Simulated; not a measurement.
# Gap series from Pt(100) / 4.0 Å vacuum / Pt(100), part 2 of 2

Wanted: the decay constant and apparent barrier from a series of gaps about Pt(100) / 4.0 Å vacuum / Pt(100).

unnamed code; plane-wave DFT, PBE, PAW files; density and current solved under bias between two reservoirs (Landauer), atoms on ideal sites; PAW set soft_1.

So far. Step 2 (Gap of 4.0 Å): I/V at 0.4 V is 0.2935 G0 per cell. The conductance at 0 V is 1.3 times that: the 0 V transmission averaged over ±0.2 eV is 0.38; the step from there to 0.29 is the change of the transmission under bias.

### Step 3. The sweep at 5.5 Å, gap 5.5 A, plane to plane

The electrodes are moved to 5.5 Å; the physical settings stay.

The cell differs from the one that the last finished run ended in (c 65.062 → 66.562 Å).

input.yaml reads:

```yaml
crystal:
  lattice:
    - [2.7731313745, 0.0, 0.0]
    - [0.0, 2.7731313745, 0.0]
    - [0.0, 0.0, 66.5616]
  atoms:
    - { symbol: Pt, position: [0.0, 0.0, 0.1051657412] }
    - { symbol: Pt, position: [0.5, 0.5, 0.1346256701] }
    - { symbol: Pt, position: [0.0, 0.0, 0.1640855989] }
    - { symbol: Pt, position: [0.5, 0.5, 0.1935455278] }
    - { symbol: Pt, position: [0.0, 0.0, 0.2230054566] }
    - { symbol: Pt, position: [0.5, 0.5, 0.2524653854] }
    - { symbol: Pt, position: [0.0, 0.0, 0.2819253143] }
    - { symbol: Pt, position: [0.5, 0.5, 0.3113852431] }
    - { symbol: Pt, position: [0.0, 0.0, 0.340845172] }
    - { symbol: Pt, position: [0.5, 0.5, 0.3703051008] }
    - { symbol: Pt, position: [0.0, 0.0, 0.3997650297] }
    - { symbol: Pt, position: [0.5, 0.5, 0.4292249585] }
    - { symbol: Pt, position: [0.0, 0.0, 0.4586848874] }
    - { symbol: Pt, position: [0.0, 0.0, 0.5413151126] }
    - { symbol: Pt, position: [0.5, 0.5, 0.5707750415] }
    - { symbol: Pt, position: [0.0, 0.0, 0.6002349703] }
    - { symbol: Pt, position: [0.5, 0.5, 0.6296948992] }
    - { symbol: Pt, position: [0.0, 0.0, 0.659154828] }
    - { symbol: Pt, position: [0.5, 0.5, 0.6886147569] }
    - { symbol: Pt, position: [0.0, 0.0, 0.7180746857] }
    - { symbol: Pt, position: [0.5, 0.5, 0.7475346146] }
    - { symbol: Pt, position: [0.0, 0.0, 0.7769945434] }
    - { symbol: Pt, position: [0.5, 0.5, 0.8064544722] }
    - { symbol: Pt, position: [0.0, 0.0, 0.8359144011] }
    - { symbol: Pt, position: [0.5, 0.5, 0.8653743299] }
    - { symbol: Pt, position: [0.0, 0.0, 0.8948342588] }
kpoints:
  mp_grid: { grid: [7, 7, 1] }
hamiltonian:
  xc: pbe
  pseudopotentials: { kind: paw, paw: { folder: soft_1 } }
scf:
  occupations: { method: fermi_dirac, width: 0.1 }
  max_iter: 80
output:
  current_voltage:
    leads: [[5, 7], [18, 20]]
    bias: [0.4, 0.8]
    kmesh: [16, 16]
    de: 0.036
    electrode_ends: [12, 13]
  write_potential: true
  write_density: true
  volumetric_format: npy
```

Run with:

```sh
$ dft run input.yaml --threads 8 --pin off --max-ram 15360MiB --backend cpu --events-out ev --progress --plain --runs-dir out
```

Numbers of over 12 decimals in the logs are rounded to 6 here.

Log:

```text
[...]
Crystal: 26 atoms, lattice volume = 511.876 Å³
Basis set: ecut = 420 eV, 10187 PW (Γ)
Bands: 281, of which v1, the nominal top of the filled ones, is band 234 counted from 1 (233 counted from 0)
Symmetry: 16 space group operations
[...]
k-points: 10 of 49
[...]
SCF iter   1: F=—  HF=-325647.971907 eV  |F-HF|=—  |Δ(HF+E_count)|=         —  Δρ=7.72e-2  dr2=7.77e1  ethr=3.10e-3  ⟨swp⟩=6.2  Hψ=10478  notcnv=0  defer=72
[...]
SCF iter  13: F=-325639.216688 eV  HF=-325639.216689 eV  |F-HF|=3.57e-8  |Δ(HF+E_count)|=   1.14e-8  Δρ=1.33e-6  dr2=3.88e-8  ethr=2.14e-11  ⟨swp⟩=11.9  Hψ=10791  notcnv=0
SCF 1 converged in 13 iterations: F = -325639.216688 eV  dr2 = 3.88e-8
[...]
bias +0 V, iteration  1: dr2 2.48e-1 eV, mean Fermi level 16.6016 eV
bias +0 V, iteration  2: dr2 5.67e-3 eV, mean Fermi level 16.6004 eV
bias +0 V, iteration  3: dr2 3.52e-3 eV, mean Fermi level 16.6037 eV
bias +0 V, iteration  4: dr2 2.40e-4 eV, mean Fermi level 16.6026 eV
bias +0 V, iteration  5: dr2 5.27e-5 eV, mean Fermi level 16.6030 eV
bias +0 V, iteration  6: dr2 8.18e-6 eV, mean Fermi level 16.6029 eV
bias +0 V, iteration  7: dr2 2.12e-6 eV, mean Fermi level 16.6030 eV
bias +0 V, iteration  8: dr2 1.84e-7 eV, mean Fermi level 16.6029 eV
bias +0 V, iteration  9: dr2 2.49e-8 eV, mean Fermi level 16.6029 eV
bias +0.4 V, iteration  1: dr2 1.66e3 eV, mean Fermi level 16.6229 eV
bias +0.4 V, iteration  2: dr2 2.04e2 eV, mean Fermi level 16.6089 eV
bias +0.4 V, iteration  3: dr2 6.73e-1 eV, mean Fermi level 16.6009 eV
bias +0.4 V, iteration  4: dr2 2.65e-2 eV, mean Fermi level 16.6030 eV
bias +0.4 V, iteration  5: dr2 9.09e-4 eV, mean Fermi level 16.6028 eV
bias +0.4 V, iteration  6: dr2 8.20e-5 eV, mean Fermi level 16.6029 eV
bias +0.4 V, iteration  7: dr2 2.05e-5 eV, mean Fermi level 16.6029 eV
bias +0.4 V, iteration  8: dr2 1.89e-6 eV, mean Fermi level 16.6029 eV
bias +0.4 V, iteration  9: dr2 4.90e-7 eV, mean Fermi level 16.6029 eV
bias +0.4 V, iteration 10: dr2 5.35e-8 eV, mean Fermi level 16.6029 eV
bias +0.8 V, iteration  1: dr2 5.92e-4 eV, mean Fermi level 16.6028 eV
bias +0.8 V, iteration  2: dr2 3.50e-4 eV, mean Fermi level 16.6024 eV
bias +0.8 V, iteration  3: dr2 4.37e-5 eV, mean Fermi level 16.6023 eV
bias +0.8 V, iteration  4: dr2 1.09e-5 eV, mean Fermi level 16.6023 eV
bias +0.8 V, iteration  5: dr2 2.87e-6 eV, mean Fermi level 16.6023 eV
bias +0.8 V, iteration  6: dr2 4.31e-7 eV, mean Fermi level 16.6023 eV
bias +0.8 V, iteration  7: dr2 5.56e-8 eV, mean Fermi level 16.6023 eV
transmission: 198 of 1980 steps passed
transmission: 396 of 1980 steps passed
[...]
transmission: 1980 of 1980 steps passed
[...]
SCF converged after 13 iterations
Free energy (F): -325639.216688 eV
[...]
Internal energy: -325637.741314 eV  (E = F + TS)
E sigma→0 (E₀):  -325638.479001 eV
Entropy (-TS):   -1.475375 eV (-56.745 meV/atom)
Fermi energy:    16.596294 eV
[...]
--- Band table (eV; the first three rows and the last of 10) ---
  k-point 0: bands = [... 230 lower, 16.1502, 16.1502, 16.2193, 16.2193, 16.2268, 16.3070, 16.3836, 16.3836, ... 43 higher]
  k-point 1: bands = [... 230 lower, 15.8755, 15.9036, 15.9036, 15.9367, 16.1410, 16.1410, 16.2688, 16.2688, ... 43 higher]
  k-point 2: bands = [... 230 lower, 16.1175, 16.1176, 16.2026, 16.2339, 16.3026, 16.3026, 16.3902, 16.3903, ... 43 higher]
  k-point 9: bands = [... 230 lower, 17.2119, 17.2119, 17.2290, 17.2290, 17.5544, 17.5568, 18.4115, 18.4158, ... 43 higher]
--- Current–voltage curve ---
[...]
electrodes : end at 30.53 and 36.03 Å
  density    : 287 bands, filled at a thermal energy of 1.000e-1 eV; current at 300 K
[...]
At 0 V the conductance is 1.4537e-6 S, 1.8903e13 S/m².
```

Run time: 7.3 min. Hardware: 8 threads of Intel Xeon Platinum 8223CL at 3.00GHz (Skylake/Cascade Lake), shared host; peak memory 6.9 GiB.

Numbers from this step:

```
free energy                               : -325639.2167 eV
energy at zero smearing                   : -325638.4790 eV
Fermi energy                              : 16.60 eV
conductance at 0 V                        : 1.89e13 S/m²
conductance at 0 V per cell               : 0.01876 G₀
current at 0.4 V                          : 5.35e-7 A
voltage drop at 0.4 V                     : 0.3985 V
current at 0.8 V                          : 1.16e-6 A
voltage drop at 0.8 V                     : 0.7964 V
I/V at the lowest positive bias, per cell : 0.01725 G₀
```

Cell area 7.690 Å². The current through one cell, I by bias:

```tsv
bias (V)	current through one cell, I (μA)
0.000	0
0.400	0.535
0.800	1.16
```

Curves for up to five of the biases; the window between the two Fermi levels is ±V/2. Table of transmission per spin, zone mean by energy, zero at the mean Fermi level; read off at these points:

```tsv
energy (eV)	0 V	0.4 V	0.8 V
-0.684	-	-	0.0217
-0.612	-	-	0.0286
-0.540	-	-	0.0264
-0.504	-	-	0.0281
-0.432	-	0.0238	0.0222
-0.360	-	0.0273	0.0227
-0.288	0.0206	0.0194	0.0254
-0.216	0.0321	0.0198	0.0182
-0.180	0.0365	0.0183	0.0197
-0.108	0.0223	0.0157	0.0187
-0.036	0.0194	0.0175	0.0181
0.000	0.0189	0.0217	0.0172
0.036	0.0171	0.0205	0.0167
0.108	0.0160	0.0157	0.0148
0.180	0.0152	0.0155	0.0197
0.216	0.0152	0.0152	0.0209
0.288	0.0147	0.0147	0.0165
0.360	-	0.0148	0.0159
0.432	-	0.0148	0.0156
0.504	-	-	0.0157
0.540	-	-	0.0157
0.612	-	-	0.0159
0.684	-	-	0.0161
```

Table of open channels of the leads at 0 V, zone mean by energy, zero at the Fermi level:

```tsv
energy (eV)	channels left	channels right
-0.288	2.34	2.34
-0.252	2.44	2.44
-0.216	2.33	2.33
-0.180	2.42	2.42
-0.144	2.52	2.52
-0.108	2.55	2.55
-0.072	2.30	2.30
-0.036	2.18	2.18
0.000	2.11	2.11
0.036	1.75	1.75
0.072	1.69	1.69
0.108	1.43	1.43
0.144	1.35	1.35
0.180	1.25	1.25
0.216	1.18	1.18
0.252	1.18	1.18
0.288	1.13	1.13
```

The Hartree potential energy less that at 0 V, planar mean by z:

```tsv
z (Å)	0.4 V (eV)	0.8 V (eV)
0.0	1.2e-4	0.00242
2.5	0.0910	0.184
5.0	0.179	0.358
7.5	0.200	0.399
10.0	0.200	0.399
12.5	0.200	0.399
15.0	0.200	0.399
17.5	0.199	0.398
20.0	0.199	0.397
22.5	0.200	0.398
25.0	0.199	0.398
27.5	0.199	0.398
30.0	0.198	0.394
32.5	0.111	0.222
35.0	-0.192	-0.384
37.5	-0.199	-0.398
40.0	-0.200	-0.400
42.5	-0.199	-0.399
45.0	-0.199	-0.398
47.5	-0.200	-0.399
50.0	-0.200	-0.400
52.5	-0.200	-0.400
55.0	-0.200	-0.401
57.5	-0.200	-0.400
60.0	-0.200	-0.401
62.5	-0.147	-0.292
65.0	-0.0567	-0.111
```

I/V at 0.4 V is 0.01725 G0 per cell, against 0.2935 at 4 Å.

By hand for the two widest gaps: β = ln(0.294/0.0172) / (5.5 − 4) Å = 1.89 Å⁻¹, and ħ²β²/8m = 0.9525 eV Å² × β² = 3.40 eV.

### Step 4. Differences of the sweep at 4.0 Å

This step: plane-wave DFT, PBE, PAW files; density and current solved under bias between two reservoirs (Landauer), differences of the sweep; PAW set soft_1.

dI/dV by differences against bias:

```tsv
bias (V)	dI/dV by differences (G0 a cell)
0.200	0.294
0.600	0.305
```

### Step 5. Differences of the sweep at 5.5 Å

The dI/dV by differences by bias:

```tsv
bias (V)	dI/dV by differences (G0 a cell)
0.200	0.0172
0.600	0.0201
```

### Step 6. The decay with the gap

This step: plane-wave DFT, PBE, PAW files; density and current solved under bias between two reservoirs (Landauer), atoms on ideal sites; fit of ln against the gap; PAW set soft_1.

Table of conductance at 0 V by gap:

```tsv
gap (Å)	conductance at 0 V (S/m²)
4.000	3.9e14
5.500	1.9e13
```

The current at 0.8 V by gap:

```tsv
gap (Å)	current at 0.8 V (μA)
4.000	18.6
5.500	1.16
```

### Step 7. Outcome

```
I/V at 0.4 V, gap 4 Å                         : 0.2935 G0 per cell
I/V at 0.4 V, gap 5.5 Å                       : 0.01725 G0 per cell
decay constant β between the two widest gaps  : 1.89 Å⁻¹
apparent barrier ħ²β²/8m from the widest gaps : 3.40 eV
```

**Reading.** Between the two widest gaps the current (at 0.4 V) falls by a factor of 6.6 per ångström (β = 1.9 Å⁻¹), an apparent barrier of 3.4 eV. The gaps are counted from plane to plane of nuclei. An apparent barrier under the work function is expected while the two surface potentials overlap. The conductance at 0 V is 1.3 times I/V at 4 Å. At 4 Å the 0 V transmission averaged over ±0.2 eV is 0.38; the step from there to 0.29 is the change of the transmission under bias. The decay is taken from the current. At 0.8 V the share of the bias that falls between the cuts in the two leads rises from 92 % at 4 Å to 99.5 % at 5.5 Å. On every other k-point the current at 5.5 Å differs by up to 14 % (at 0.4 V), so the mesh isn't converged. Spin-orbit coupling is left out, which matters for Pt.

[Logs are printed without paths, hosts, clocks, repeated set-up lines and the standing remarks that a program may print on its own settings, such as how far it seeks lower states.]

[Hosts, paths, dates, database ids (printed as entryN), source tags and the programs' standing remarks are cut or masked in the printed files.]
